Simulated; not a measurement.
# Graphene/graphane periodic stack (74 atoms) under strain: runs compared

Aim: relax graphene/graphane periodic stack (74 atoms), then change its volume and shape to read moduli from the stress.

Computed with an electronic-structure code: Kohn-Sham DFT, PBEsol, PAW (set soft_2), plane waves.

## (1) The cell as built

The cell holds 74 atoms: 50 C and 24 H. Its edges and angles: a = 8.834 Å, b = 8.834 Å, c = 8.340 Å, α = 90.0°, β = 90.0°, γ = 120.0°. It derives from C and CH. 13 cells of graphene (a = 2.46 Å, strained -0.40 %) and 12 cells of graphane (a = 2.54 Å, +0.40 %) on one hexagonal cell, twist 16.10 deg; facing planes 2.82, 2.84 Å apart; periodic along z; displaced by a Gaussian of 0.01 Å. Regions: layer 1, 26 atoms (26 C); layer 2, 48 atoms (24 C and 24 H).

## (2) The reference run

The reference is a single point at the end of the relaxation.

Every strained cell starts from the geometry of this run, and its atoms are relaxed with the cell held.

Its input, with most atom lines left out:

```yaml
crystal:
  lattice:
    - [8.81834, 0.0, 0.00296]
    - [-4.40917, 7.63692, -0.00202]
    - [0.00279, -0.00059, 8.73282]
  atoms:
    - { symbol: C, position: [0.2564, 0.89739, 0.99945] }
    - { symbol: C, position: [0.20512, 0.7179, 0.99932] }
    - { symbol: C, position: [0.33333, 0.66662, 0.99906] }
    - { symbol: C, position: [0.28204, 0.48713, 0.99893] }
    - { symbol: C, position: [0.56409, 0.97431, 0.99916] }
    - { symbol: C, position: [0.51281, 0.79482, 0.99899] }
    - { symbol: C, position: [0.17948, 0.12816, 0.99926] }
    [... atom lines 8 to 74 left out ...]
kpoints:
  mp_grid: { grid: [3, 3, 2] }
hamiltonian:
  xc: pbesol
scf:
  occupations: { method: fermi_dirac, width: 0.05 }
output:
  forces: true
  stress: true
  populations: true
  dos:
    method: { smearing: { sigma: 0.08 } }
    de: 0.1
    projected:
      site_lists:
        C: [C]
        H: [H]
        layer_1: [0, 1, 2, 3, 4, 5, 6, 7, 8, 9, 10, 11, 12, 13, 14, 15, 16, 17, 18, 19, 20, 21, 22, 23, 24, 25]
        layer_2: [26, 27, 28, 29, 30, 31, 32, 33, 34, 35, 36, 37, 38, 39, 40, 41, 42, 43, 44, 45, 46, 47, 48, 49, 50, 51, 52, 53, 54, 55, 56, 57, 58, 59, 60, 61, 62, 63, 64, 65, 66, 67, 68, 69, 70, 71, 72, 73]
  eigenvalues: true
  write_density: true
  write_potential: true
  volumetric_format: npy
```

| Quantity | Value |
| --- | --- |
| free energy per atom | -171.8383 eV/atom |
| r.m.s. force component | 0.00187 eV/Å |
| pressure | 0.005016 GPa |

No gap is quoted, since levels at the Fermi energy are partly filled.

## (3) The runs

Each row is one run, on 8 threads of Arm Neoverse V1, shared host. The free energy is the program's total, comparable only between runs with the same functional, potentials and atoms.

```csv
run,atoms,outcome,"ionic steps, all passes",free energy (eV),time,host memory (GiB)
Single point at the start,74,converged,-,-12715.607,19 s,3.8
Cell and atoms relaxed,74,converged,13,-12716.033,4.1 min,4.0
Single point at the relaxed geometry,74,converged,-,-12716.033,42 s,4.1
Volume -3 %,74,converged,3,-12715.725,78 s,4.1
Volume +3 %,74,converged,3,-12715.753,84 s,4.3
Volume -6 %,74,converged,4,-12714.733,98 s,4.0
Volume +6 %,74,converged,4,-12714.953,1.8 min,4.4
Volume -10 %,74,converged,4,-12712.191,1.7 min,3.8
Stretched by 1 % along x,74,converged,2,-12715.914,58 s,4.2
Compressed by 1 % along x,74,converged,2,-12715.908,60 s,4.1
Sheared by 2 % in xy,74,converged,2,-12715.833,57 s,4.1
```

In some runs the program notes that the SCF threshold is loose for the stress.

## (4) Pressure against volume

Atoms are relaxed at each volume, in the scaled cell.

```csv
volume change (%),volume (Å³/atom),energy change (meV/atom),pressure (GPa),largest move on relaxing (Å),bonds
-10,7.153,51.92,22.56,0.10,99
-6,7.471,17.56,12.37,0.03,99
-3,7.709,4.15,5.76,0.02,99
+0,7.947,0.00,0.01,-,99
+3,8.186,3.77,-5.00,0.02,99
+6,8.424,14.59,-9.36,0.03,99
```

## (5) Uniaxial strain and shear

Stress (GPa, compression positive) less that of the relaxed cell, atoms relaxed:

```csv
strain,xx,yy,zz,xy,energy change (meV/atom)
stretched by 1 % along x,-6.563,-1.246,-0.113,0.004,1.61
compressed by 1 % along x,6.924,1.348,0.004,0.004,1.69
sheared by 2 % in xy,0.131,0.097,0.014,-5.631,2.71
```

## (6) What came out

The bulk modulus, from the slope of pressure against ln V over the three points nearest the relaxed volume, is 179 GPa; a quadratic over all points gives a pressure derivative of about 3.6. In the Cartesian axes of the cell, finite differences give C11 = 674, C12 = 130, C13 = 5.88 and C66 = 282 GPa (the shear of 2 % is the engineering strain, εxy = 0.01).

**Limits.** Strains are finite and relaxations stop at the force tolerance of the input, which can leave moduli too stiff; they are those of a static cell at zero temperature. Volumes are changed with the cell's shape held, so in an anisotropic solid the modulus lies over the one under free hydrostatic load; in a stack of weakly bound layers it follows the stiffness within the layers and can be several times the hydrostatic modulus. The program notes that the SCF threshold of the relaxations is loose for the stress. The reference functional has no dispersion term, which matters for the binding between molecules or layers.

The DFT runs together took 16 min of wall time.

[Logs are printed without paths, hosts, clocks, repeated set-up lines and the standing remarks that a program may print on its own settings, such as how far it seeks lower states.]

[Hosts, paths, dates, database ids (printed as entryN), source tags and the programs' standing remarks are cut or masked in the printed files.]
